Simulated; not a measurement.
# The perfect GaP wire along [111], 24 atoms a period, H-terminated

Aim: is the GaP wire along [111], 24 atoms a period, H-terminated a metal or a semiconductor?

Calculated with an electronic-structure code; DFT PBE, plane waves, PAW; relaxation of a wire's period, in the first sound run; inputs show where later runs differ.

### Step 1. The starting structure

The cell holds 48 atoms: 12 Ga, 12 P and 24 H. Its edges and angles: a = 15.224 Å, b = 16.386 Å, c = 9.544 Å, α = 90.0°, β = 90.0°, γ = 90.0°. Vacuum lies along a and b. The structure's axis is c.

### Step 2. Relaxing the period

Band widths follow the bond lengths, so the wire is relaxed first. The atoms and the third cell vector are free; the box across stays fixed as vacuum. A Fermi-Dirac smearing is set since the result may be a metal. The pressure printed is a third of the stress's trace over the whole box, vacuum included; only the stress along the axis is relaxed.

File input.yaml:

```yaml
crystal:
  lattice:
    - [15.224, 0.0, 0.0]
    - [0.0, 16.386, 0.0]
    - [0.0, 0.0, 9.5435999497]
  atoms:
    - { symbol: Ga, position: [0.308070454, 0.504321397, 0.0] }
    - { symbol: Ga, position: [0.436031515, 0.710239383, 0.0] }
    - { symbol: P, position: [0.308070454, 0.504321397, 0.25] }
    - { symbol: P, position: [0.436031515, 0.298403411, 0.25] }
    - { symbol: P, position: [0.436031515, 0.710239383, 0.25] }
    - { symbol: P, position: [0.563992575, 0.504321397, 0.25] }
    - { symbol: H, position: [0.223331582, 0.687054658, 0.278148008] }
    - { symbol: H, position: [0.648731448, 0.687054658, 0.278148008] }
    - { symbol: H, position: [0.691953635, 0.34477286, 0.278148008] }
    - { symbol: H, position: [0.776692508, 0.481136672, 0.278148008] }
    - { symbol: H, position: [0.231376411, 0.463182103, 0.299946212] }
    - { symbol: H, position: [0.359337472, 0.257264117, 0.299946212] }
    - { symbol: H, position: [0.436031515, 0.79251797, 0.299946212] }
    - { symbol: H, position: [0.512725558, 0.257264117, 0.299946212] }
    - { symbol: Ga, position: [0.308070454, 0.641600054, 0.333333333] }
    - { symbol: Ga, position: [0.436031515, 0.435682068, 0.333333333] }
    - { symbol: Ga, position: [0.563992575, 0.641600054, 0.333333333] }
    - { symbol: Ga, position: [0.691953635, 0.435682068, 0.333333333] }
    - { symbol: P, position: [0.308070454, 0.641600054, 0.583333333] }
    - { symbol: P, position: [0.436031515, 0.435682068, 0.583333333] }
    - { symbol: P, position: [0.563992575, 0.641600054, 0.583333333] }
    - { symbol: P, position: [0.691953635, 0.435682068, 0.583333333] }
    - { symbol: H, position: [0.223331582, 0.412497343, 0.611481341] }
    - { symbol: H, position: [0.308070454, 0.276133531, 0.611481341] }
    - { symbol: H, position: [0.563992575, 0.276133531, 0.611481341] }
    - { symbol: H, position: [0.776692508, 0.61841533, 0.611481341] }
    - { symbol: H, position: [0.231376411, 0.600460761, 0.633279545] }
    - { symbol: H, position: [0.308070454, 0.723878641, 0.633279545] }
    - { symbol: H, position: [0.563992575, 0.723878641, 0.633279545] }
    - { symbol: H, position: [0.768647678, 0.394542774, 0.633279545] }
    - { symbol: Ga, position: [0.308070454, 0.367042739, 0.666666667] }
    - { symbol: Ga, position: [0.436031515, 0.572960725, 0.666666667] }
    - { symbol: Ga, position: [0.563992575, 0.367042739, 0.666666667] }
    - { symbol: Ga, position: [0.691953635, 0.572960725, 0.666666667] }
    - { symbol: P, position: [0.308070454, 0.367042739, 0.916666667] }
    - { symbol: P, position: [0.436031515, 0.572960725, 0.916666667] }
    - { symbol: P, position: [0.563992575, 0.367042739, 0.916666667] }
    - { symbol: P, position: [0.691953635, 0.572960725, 0.916666667] }
    - { symbol: H, position: [0.223331582, 0.549776001, 0.944814675] }
    - { symbol: H, position: [0.351292642, 0.755693987, 0.944814675] }
    - { symbol: H, position: [0.436031515, 0.207494202, 0.944814675] }
    - { symbol: H, position: [0.520770387, 0.755693987, 0.944814675] }
    - { symbol: H, position: [0.231376411, 0.325903446, 0.966612879] }
    - { symbol: H, position: [0.640686618, 0.325903446, 0.966612879] }
    - { symbol: H, position: [0.691953635, 0.655239313, 0.966612879] }
    - { symbol: H, position: [0.768647678, 0.531821432, 0.966612879] }
    - { symbol: Ga, position: [0.436031515, 0.298403411, 0.0] }
    - { symbol: Ga, position: [0.563992575, 0.504321397, 0.0] }
kpoints:
  mp_grid: { grid: [1, 1, 9] }
scf:
  occupations: { method: fermi_dirac, width: 0.05 }
hamiltonian:
  xc: pbe
relax:
  cell: { fix: [a, b, alpha, beta, gamma] }
  max_steps: 45
  f_tol: 0.03
```

The run is started by

```
dft run input.yaml --threads 4 --pin off --max-ram 16384MiB --backend cpu --events-out ev --progress --plain --runs-dir out
```

Numbers of over 12 decimals in the logs are rounded to 6 here.

Output:

```text
Engine: dft, aarch64-unknown-linux-gnu
Pseudopotentials: kind: paw
Pseudopotential: Ga, paw, valence charge 13, recommended cutoff 420 eV (normal), Ga.paw
Pseudopotential: P, paw, valence charge 5, recommended cutoff 420 eV (normal), P.paw
Pseudopotential: H, paw, valence charge 1, recommended cutoff 420 eV (normal), H.paw
Functional definition: PBE
  parameter kappa = 0.804
  parameter beta = 0.066725
  exchange = pbe_x(kappa = kappa, mu = beta*pi^2/3)
  correlation = pbe_c(beta = beta)
Crystal: 48 atoms, lattice volume = 2380.751 Å³
Basis set: ecut = 420 eV, 46475 PW (Γ), exchange–correlation on 216×240×128 points (8 copies of the dense FFT grid, shifted against one another)
Bands: 168, of which v1, the nominal top of the filled ones, is band 120 counted from 1 (119 counted from 0)
Symmetry: 1 space group operations
Space group: P1 (ITA 1), of the structure as read, at distance tolerance 1.3e-4 Å
k-points: 5 of 9 (time reversal used)
Non-local potential: Ga, projectors of the file, l = 0: 2, l = 1: 2, l = 2: 3, l = 3: 1
Non-local potential: P, projectors of the file, l = 0: 2, l = 1: 2, l = 2: 2
Non-local potential: H, projectors of the file, l = 0: 2, l = 1: 1
PAW form: soft (Blöchl's): semilocal exchange-correlation on the pseudo side does not see the compensation charge
PAW one-centre angular grid: Ga, 590 points (default); XC on 64 Gauss nodes
PAW one-centre angular grid: P, 110 points (default); XC on 64 Gauss nodes
PAW one-centre angular grid: H, 110 points (default); XC on 64 Gauss nodes
Initial density: superposition of atomic densities (neutral atoms: chi_scale 0, normalization atom), corrected by the library's trained network
Initial wavefunctions: pseudopotential atomic-orbital guess
Functional: x = pbe(κ = 0.804, μ = 0.219515), c = pbe(β = 0.066725)
SCF iter   1: F=—  HF=-54848.940779 eV  |F-HF|=—  |Δ(HF+E_count)|=         —  Δρ=1.84e-3  dr2=2.12e-1  ethr=1.77e-3  ⟨swp⟩=9.0  Hψ=4640  notcnv=0  defer=71
preconditioner: auto → Resta (q_TF=auto, 1.861 Å⁻¹)  ε∞=1.7  [insulator: Δε(μ)=3.379 eV  Ē_g=13.863 eV  σ=0.050 eV  W_gap=1.00  n_scr=264 (ndim 8)  ℏωp=11.8 eV  f_vac=0.650  D(μ)=0.00/eV (n_scr^D=0)  ε∞_Penn≈1.7  vacuum switching on, ρ_ref=1.4e-2 e/Å³]
SCF iter   2: F=—  HF=-54848.896297 eV  |F-HF|=—  |Δ(HF+E_count)|=   4.45e-2  Δρ=7.41e-4  dr2=2.12e-2  ethr=8.85e-5  ⟨swp⟩=4.0  Hψ=1682  notcnv=0  defer=207
SCF iter   3: F=—  HF=-54848.900908 eV  |F-HF|=—  |Δ(HF+E_count)|=   4.61e-3  Δρ=3.29e-4  dr2=3.31e-3  ethr=8.84e-6  ⟨swp⟩=2.0  Hψ=1239  notcnv=0  defer=207
SCF iter   4: F=—  HF=-54848.904525 eV  |F-HF|=—  |Δ(HF+E_count)|=   3.62e-3  Δρ=1.54e-4  dr2=8.60e-4  ethr=1.38e-6  ⟨swp⟩=2.0  Hψ=1008  notcnv=0  defer=207
SCF iter   5: F=—  HF=-54848.905892 eV  |F-HF|=—  |Δ(HF+E_count)|=   1.37e-3  Δρ=4.92e-5  dr2=9.13e-5  ethr=3.58e-7  ⟨swp⟩=2.0  Hψ=1008  notcnv=0  defer=207
SCF iter   6: F=—  HF=-54848.906242 eV  |F-HF|=—  |Δ(HF+E_count)|=   3.50e-4  Δρ=1.73e-5  dr2=6.34e-6  ethr=3.80e-8  ⟨swp⟩=2.0  Hψ=1440  notcnv=0  defer=207
SCF iter   7: F=—  HF=-54848.906248 eV  |F-HF|=—  |Δ(HF+E_count)|=   5.90e-6  Δρ=4.84e-6  dr2=1.11e-6  ethr=2.64e-9  ⟨swp⟩=2.0  Hψ=1233  notcnv=0  defer=207
SCF iter   8: F=-54848.906249 eV  HF=-54848.906249 eV  |F-HF|=6.59e-8  |Δ(HF+E_count)|=   6.93e-7  Δρ=1.40e-6  dr2=7.02e-8  ethr=4.17e-11  ⟨swp⟩=4.0  Hψ=3326  notcnv=0
SCF 1 converged in 8 iterations: F = -54848.906249 eV  dr2 = 7.02e-8
  greatest PAW one-centre occupation: 0.994 electrons in one spin orbital (limit 2), on the Ga atom at site 14 (counted from 0), in its partial waves of l = 2
relax step   1: F+E_penalty+E_count = -54848.90624869 eV  Δ(F+E_penalty+E_count) = +0.000e0 eV  max|allowed force component| = 7.866e-1 eV/Å  Δτ_max = 0.0000 Å  P = -0.178 GPa  Ω = 2380.751 Å³  fix = [a, b, alpha, beta, gamma]  reactions: a -0.309, b -0.306 GPa; alpha +0.000, beta -0.000, gamma -0.000 GPa/rad  (8 SCF iters, dr2 threshold 1.00e-7 eV, accepted)
Crystal: 48 atoms, lattice volume = 2380.105 Å³
Basis set: ecut = 420 eV, 46455 PW (Γ), exchange–correlation on 216×240×128 points (8 copies of the dense FFT grid, shifted against one another)
Initial density: handed on by an earlier stage of this run
Initial wavefunctions: those handed on with the density
iter 1 solved again at ethr=6.12e-4 eV; its pass at ethr=3.10e-3 eV (dr2=1.47e0 eV) is discarded
SCF iter   1: F=—  HF=-54850.054498 eV  |F-HF|=—  |Δ(HF+E_count)|=         —  Δρ=9.61e-3  dr2=1.50e0  ethr=6.12e-4  ⟨swp⟩=6.4  Hψ=4433  notcnv=0
preconditioner: auto → Resta (q_TF=auto, 1.861 Å⁻¹)  ε∞=1.7  [insulator: Δε(μ)=3.230 eV  Ē_g=13.878 eV  σ=0.050 eV  W_gap=1.00  n_scr=264 (ndim 8)  ℏωp=11.8 eV  f_vac=0.651  D(μ)=0.00/eV (n_scr^D=0)  ε∞_Penn≈1.7  vacuum switching on, ρ_ref=1.4e-2 e/Å³]
SCF iter   2: F=—  HF=-54849.756115 eV  |F-HF|=—  |Δ(HF+E_count)|=   2.98e-1  Δρ=4.57e-3  dr2=2.62e-1  ethr=6.12e-4  ⟨swp⟩=5.2  Hψ=1527  notcnv=0  defer=41
SCF iter   3: F=—  HF=-54849.747022 eV  |F-HF|=—  |Δ(HF+E_count)|=   9.09e-3  Δρ=1.29e-3  dr2=8.26e-2  ethr=1.09e-4  ⟨swp⟩=3.4  Hψ=1493  notcnv=0  defer=161
SCF iter   4: F=—  HF=-54849.732718 eV  |F-HF|=—  |Δ(HF+E_count)|=   1.43e-2  Δρ=3.72e-4  dr2=3.21e-3  ethr=3.44e-5  ⟨swp⟩=2.2  Hψ=957  notcnv=0  defer=193
SCF iter   5: F=—  HF=-54849.733047 eV  |F-HF|=—  |Δ(HF+E_count)|=   3.29e-4  Δρ=8.93e-5  dr2=2.18e-4  ethr=1.34e-6  ⟨swp⟩=2.2  Hψ=1437  notcnv=0  defer=193
SCF iter   6: F=—  HF=-54849.733055 eV  |F-HF|=—  |Δ(HF+E_count)|=   8.89e-6  Δρ=3.15e-5  dr2=2.32e-5  ethr=9.08e-8  ⟨swp⟩=2.2  Hψ=1244  notcnv=0  defer=193
SCF iter   7: F=-54849.733056 eV  HF=-54849.733055 eV  |F-HF|=1.44e-6  |Δ(HF+E_count)|=   6.82e-7  Δρ=1.02e-5  dr2=1.91e-6  ethr=2.00e-9  ⟨swp⟩=5.0  Hψ=3255  notcnv=0
SCF 2 converged in 7 iterations: F = -54849.733056 eV  dr2 = 1.91e-6
relax step   2: F+E_penalty+E_count = -54849.73305620 eV  Δ(F+E_penalty+E_count) = -8.268e-1 eV  max|allowed force component| = 3.446e-1 eV/Å  Δτ_max = 0.1945 Å  P = -0.121 GPa  Ω = 2380.105 Å³  energy of the carried Pulay correction = +1.083e-4 eV  fix = [a, b, alpha, beta, gamma]  reactions: a -0.137, b -0.134 GPa; alpha +0.001, beta -0.000, gamma +0.000 GPa/rad  (7 SCF iters, dr2 threshold 4.80e-6 eV, accepted)
Crystal: 48 atoms, lattice volume = 2378.949 Å³
Basis set: ecut = 420 eV, 46427 PW (Γ), exchange–correlation on 216×240×128 points (8 copies of the dense FFT grid, shifted against one another)
iter 1 solved again at ethr=7.45e-5 eV; its pass at ethr=3.10e-3 eV (dr2=1.79e-1 eV) is discarded
[...]
basis re-selected at this cell: Δ(F+E_penalty+E_count) = +2.170e-4 eV, ΔP = +0.000 GPa vs the last step (what re-selecting the basis moved, of the pressure what is left beyond the Pulay correction that the steps carried, after the strain that the cell walked since its last selection, with what the two solves' SCF thresholds leave and, on support functions, any second-order correction that the steps lacked; it is no m [...]
SCF converged after 5 iterations
Free energy (F): -54849.938617 eV
Harris-Foulkes:  -54849.938617 eV  (|F-HF|=1.02e-10)
Internal energy: -54849.938617 eV  (E = F + TS)
E sigma→0 (E₀):  -54849.938617 eV
Fermi energy:    -1.385746 eV
--- Per-component energies (eV) ---
  E_band       = -2859.350911
  E_kinetic    = 2539.976899
  E_local      = -90351.060378  (includes V_loc(G=0)·N_el)
  E_nonlocal   = 5536.680330
  E_hartree    = 43068.710666
  E_xc         = -1772.114429
  E_vxc        = -1688.034383  (∫ρ·V_xc dr)
  E_paw        = -30707.590981  (= ΣΔE_a)
  E_vpaw       = -5034.305673  (= ΣTr[D̂ρ^β])
  E_aug_tail   = -0.029935  (compensation charges beyond the density's cutoff)
  E_ewald      = 16835.489211
  E_smearing   = -0.000000  (= −TS)
  E_closure    = -0.000000  (closes the sum)
  Σ components = -54849.938617   (vs F -54849.938617, Δ=0.00e0)
--- Forces (eV/Å), atoms counted from 1 ---
  atom   1  Ga    -0.00478276    -0.00670888    -0.00615423
  atom   2  Ga     0.00182360     0.01118578     0.00282131
  atom   3  P      0.00307986    -0.00037426     0.00198194
  atom   4  P      0.00960819     0.00003039    -0.00319077
  atom   5  P      0.00008621    -0.00206527    -0.00000899
  atom   6  P      0.00542841     0.00801582    -0.00078508
  atom   7  H     -0.00440458    -0.00052482     0.00342113
  atom   8  H     -0.00386432    -0.00122618     0.00312921
  atom   9  H     -0.00353576     0.00637672     0.00312476
  atom  10  H     -0.00325115    -0.00679898    -0.00246201
  atom  11  H     -0.00263969    -0.00010740    -0.00061477
  atom  12  H      0.00102433     0.00063933    -0.00051351
  atom  13  H      0.00100608    -0.00345541    -0.00151887
  atom  14  H     -0.00762303     0.00227268     0.00177077
  atom  15  Ga     0.00668637     0.00449571     0.00435957
  atom  16  Ga    -0.00029144    -0.01091664    -0.00538078
  atom  17  Ga    -0.00327527     0.00750609    -0.00616517
  atom  18  Ga     0.00870515    -0.00720797     0.00285217
  atom  19  P     -0.00496897    -0.00837223    -0.00332741
  atom  20  P      0.00404484    -0.00857075    -0.00079199
  atom  21  P     -0.00188478    -0.00237065     0.00182309
  atom  22  P     -0.00183705     0.00097889    -0.00007156
  atom  23  H      0.00706108    -0.00005112     0.00304736
  atom  24  H     -0.00410777     0.00601715    -0.00235216
  atom  25  H      0.00083450     0.00396045     0.00313887
  atom  26  H      0.00163575     0.00408593     0.00342062
  atom  27  H      0.00577569     0.00528879     0.00178901
  atom  28  H      0.00009681    -0.00108868    -0.00056090
  atom  29  H      0.00113753     0.00223394    -0.00054791
  atom  30  H     -0.00356679     0.00082679    -0.00147915
  atom  31  Ga    -0.01034816    -0.00398445     0.00299447
  atom  32  Ga    -0.00904735     0.00567385    -0.00532422
  atom  33  Ga     0.00818350    -0.00090956    -0.00642500
  atom  34  Ga     0.00069639    -0.00788456     0.00452506
  atom  35  P      0.00171815     0.00112709    -0.00009603
  atom  36  P     -0.00970135     0.00072434    -0.00072564
  atom  37  P     -0.00123611     0.00286732     0.00190873
  atom  38  P     -0.00482311     0.00847234    -0.00322382
  atom  39  H      0.00298903    -0.00275081     0.00310347
  atom  40  H      0.00738425     0.00051958    -0.00236902
  atom  41  H      0.00263765    -0.00349763     0.00339935
  atom  42  H     -0.00372061    -0.00625543     0.00304488
  atom  43  H      0.00253033     0.00261215    -0.00153719
  atom  44  H      0.00140477    -0.00208695    -0.00056878
  atom  45  H      0.00175014    -0.00778203     0.00173309
  atom  46  H     -0.00107305     0.00055241    -0.00053539
  atom  47  Ga    -0.00707504     0.00335178     0.00464544
  atom  48  Ga     0.00973018     0.00517481    -0.00530252
  max |Σ_I F_I| component: 1.45e-6 eV/Å
--- Stress (GPa, compression-positive) ---
       -0.004143      -0.000025       0.000041
       -0.000025      -0.001973      -0.000502
        0.000041      -0.000502      -0.008133
  P = ⅓ Tr σ = -0.0047 GPa (-0.047 kbar)
--- Relaxed structure (6 steps of the walk, 6 accepted, 1 SCFs on fresh bases) ---
  F+E_penalty+E_count = -54849.93861708 eV   max|allowed force component| = 1.119e-2 eV/Å   (the final SCF, on the basis selected at the relaxed cell)
  cell:  # Å, volume = 2379.7178 Å³
    - [15.224, 0, 0]
    - [0, 16.386, 0]
    - [0, 0, 9.539459]
  atoms:
    - { symbol: Ga, position: [0.302649, 0.505382, -0.00391001] }
    - { symbol: Ga, position: [0.436556, 0.717557, -0.00880783] }
    - { symbol: P, position: [0.314288, 0.508727, 0.247794] }
    - { symbol: P, position: [0.436975, 0.308007, 0.243961] }
    - { symbol: P, position: [0.434868, 0.704333, 0.244036] }
    - { symbol: P, position: [0.567645, 0.506069, 0.257867] }
    - { symbol: H, position: [0.215028, 0.690698, 0.284231] }
    - { symbol: H, position: [0.650700, 0.694078, 0.280130] }
    - { symbol: H, position: [0.684448, 0.340077, 0.280591] }
    - { symbol: H, position: [0.780123, 0.482053, 0.274768] }
    - { symbol: H, position: [0.239826, 0.467438, 0.303777] }
    - { symbol: H, position: [0.366530, 0.263707, 0.305281] }
    - { symbol: H, position: [0.434144, 0.785541, 0.297460] }
    - { symbol: H, position: [0.508064, 0.262888, 0.301335] }
    - { symbol: Ga, position: [0.301933, 0.646542, 0.325509] }
    - { symbol: Ga, position: [0.439878, 0.442857, 0.345011] }
    - { symbol: Ga, position: [0.567720, 0.645444, 0.329416] }
    - { symbol: Ga, position: [0.698449, 0.431569, 0.324546] }
    - { symbol: P, position: [0.316509, 0.636113, 0.577274] }
    - { symbol: P, position: [0.435801, 0.431882, 0.591197] }
    - { symbol: P, position: [0.564921, 0.634383, 0.581126] }
    - { symbol: P, position: [0.687027, 0.439597, 0.577382] }
    - { symbol: H, position: [0.222654, 0.420630, 0.613919] }
    - { symbol: H, position: [0.307401, 0.272786, 0.608224] }
    - { symbol: H, position: [0.569553, 0.271069, 0.613413] }
    - { symbol: H, position: [0.784170, 0.623329, 0.617584] }
    - { symbol: H, position: [0.238863, 0.601527, 0.634583] }
    - { symbol: H, position: [0.310499, 0.714941, 0.638612] }
    - { symbol: H, position: [0.563665, 0.714943, 0.637093] }
    - { symbol: H, position: [0.763088, 0.399579, 0.630807] }
    - { symbol: Ga, position: [0.301042, 0.363758, 0.657905] }
    - { symbol: Ga, position: [0.440700, 0.566301, 0.678354] }
    - { symbol: Ga, position: [0.565690, 0.362157, 0.662726] }
    - { symbol: Ga, position: [0.699561, 0.575466, 0.658864] }
    - { symbol: P, position: [0.314209, 0.369015, 0.910750] }
    - { symbol: P, position: [0.432565, 0.575032, 0.924541] }
    - { symbol: P, position: [0.556815, 0.369900, 0.914439] }
    - { symbol: P, position: [0.682575, 0.568945, 0.910625] }
    - { symbol: H, position: [0.215780, 0.547727, 0.946691] }
    - { symbol: H, position: [0.348591, 0.757915, 0.941511] }
    - { symbol: H, position: [0.436927, 0.198995, 0.951034] }
    - { symbol: H, position: [0.528820, 0.752004, 0.947149] }
    - { symbol: H, position: [0.238906, 0.327783, 0.964195] }
    - { symbol: H, position: [0.632545, 0.330626, 0.970368] }
    - { symbol: H, position: [0.689097, 0.648721, 0.967917] }
    - { symbol: H, position: [0.759083, 0.534418, 0.971972] }
    - { symbol: Ga, position: [0.434599, 0.291023, -0.00779134] }
    - { symbol: Ga, position: [0.555414, 0.503896, 0.011676] }
```

It took 6.5 min on 4 threads of Arm Neoverse V1, shared host; peak memory 6.8 GiB; 26 min of CPU time.

Relaxation path:

| step | energy less that of the first step (eV) | largest force component (eV/Å) | pressure (GPa) | volume (Å³) |
| --- | --- | --- | --- | --- |
| 1 | 0.0000 | 0.7866 | -0.18 | 2380.75 |
| 2 | -0.8268 | 0.3446 | -0.12 | 2380.11 |
| 3 | -0.9978 | 0.1238 | -0.03 | 2378.95 |
| 4 | -1.0104 | 0.2441 | 0.04 | 2373.61 |
| 5 | -1.0296 | 0.0541 | 0.02 | 2377.10 |
| 6 | -1.0326 | 0.0112 | 0.00 | 2379.72 |
| 7* | -1.0324 | 0.0112 | 0.00 | 2379.72 |

Relaxation steps marked * repeat the geometry before them on a plane-wave basis chosen anew for their cell, so energy and pressure can jump there.

| cell as run | before | after | change |
| --- | --- | --- | --- |
| c (Å) | 9.544 | 9.539 | -0.0 % |

The atoms that moved most (Å, along periodic axes as changes of fractional coordinates times the final cell, across vacuum about the mean position):

| atom | dx | dy | dz | length |
| --- | --- | --- | --- | --- |
| Ga16 | 0.059 | 0.118 | 0.111 | 0.172 |
| Ga48 | -0.131 | -0.007 | 0.111 | 0.172 |
| Ga32 | 0.071 | -0.109 | 0.111 | 0.171 |
| P4 | 0.014 | 0.157 | -0.058 | 0.168 |
| P38 | -0.143 | -0.066 | -0.058 | 0.167 |
| P19 | 0.128 | -0.090 | -0.058 | 0.167 |
| H12 | 0.109 | 0.106 | 0.051 | 0.160 |
| H46 | -0.146 | 0.043 | 0.051 | 0.160 |

Numbers from this step:

* cell length along the wire: 9.539 Å

The cell's length comes to 9.539 Å with spin left out.

(Continued in part 2 of 3.)

[Logs are printed without paths, hosts, clocks, repeated set-up lines and the standing remarks that a program may print on its own settings, such as how far it seeks lower states.]

[Hosts, paths, dates, database ids (printed as entryN), source tags and the programs' standing remarks are cut or masked in the printed files.]
